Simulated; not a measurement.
Rows from a G0W0 calculation on AlGa5Sb6 (zincblende [001] superlattice) (G0W0 on LDA, plane waves, PAW; PAW set soft_1; 4×4×2 mesh, 351 empty bands, screening to 60 eV, PAW set soft_1 files), in eV. Spin-orbit coupling is left out.

```tsv
row	k	band	start	Σx	Σc at the solution	Vxc
A	(-0.500, 0.000, -0.500)	v1	6.545	-14.768	1.110	-13.728
B	(-0.500, 0.000, -0.500)	c1	8.038	-9.723	-3.253	-13.598
C	Γ	c2	8.499	-7.284	-3.520	-11.162
D	Γ	v1	7.678	-14.827	0.485	-14.508
E	Γ	c1	7.925	-12.029	-3.071	-16.171
F	(-0.500, 0.000, -0.500)	c2	8.282	-9.602	-3.344	-13.554
```

**Question.** Give the quasiparticle energies and the shift of each level.

The quasiparticle equation reads E = start + Σx + Σc(E) − Vxc.

```tsv
row	E (eV)	shift (eV)
A	6.615	+0.070
B	8.660	+0.622
C	8.857	+0.358
D	7.843	+0.166
E	8.995	+1.071
F	8.890	+0.609
```

The gap over the computed points goes from 0.25 eV to 0.82 eV.

Limits: not at the basis limit; screening runs away on this mesh; no spin-orbit coupling; coarse k mesh.

Measured cost: 83 s on 1 × NVIDIA H100 80GB HBM3 (shared by up to 6 runs) with 3 threads of AMD EPYC 7R13 (Zen 3), shared host (G0W0, LDA, AlGa5Sb6, 12 atoms, k-mesh 4×4×2, cutoff 420 eV, 351 empty bands, screening cutoff 60 eV, contour deformation).

[Paths, hosts, dates, memory and timing lines, banners, echoed tables and standing remarks are left out of the program output.]

[Logs are printed without paths, hosts, clocks, repeated set-up lines and the standing remarks that a program may print on its own settings, such as how far it seeks lower states.]

[Runs of the session that timed out or met a known fault of the program may be left out.]

[Cells called generated may have been cut or substituted from an entry of the Crystallography Open Database or the Materials Project.]

[Hosts, paths, dates, database ids (printed as entryN), source tags and the programs' standing remarks are cut or masked in the printed files.]
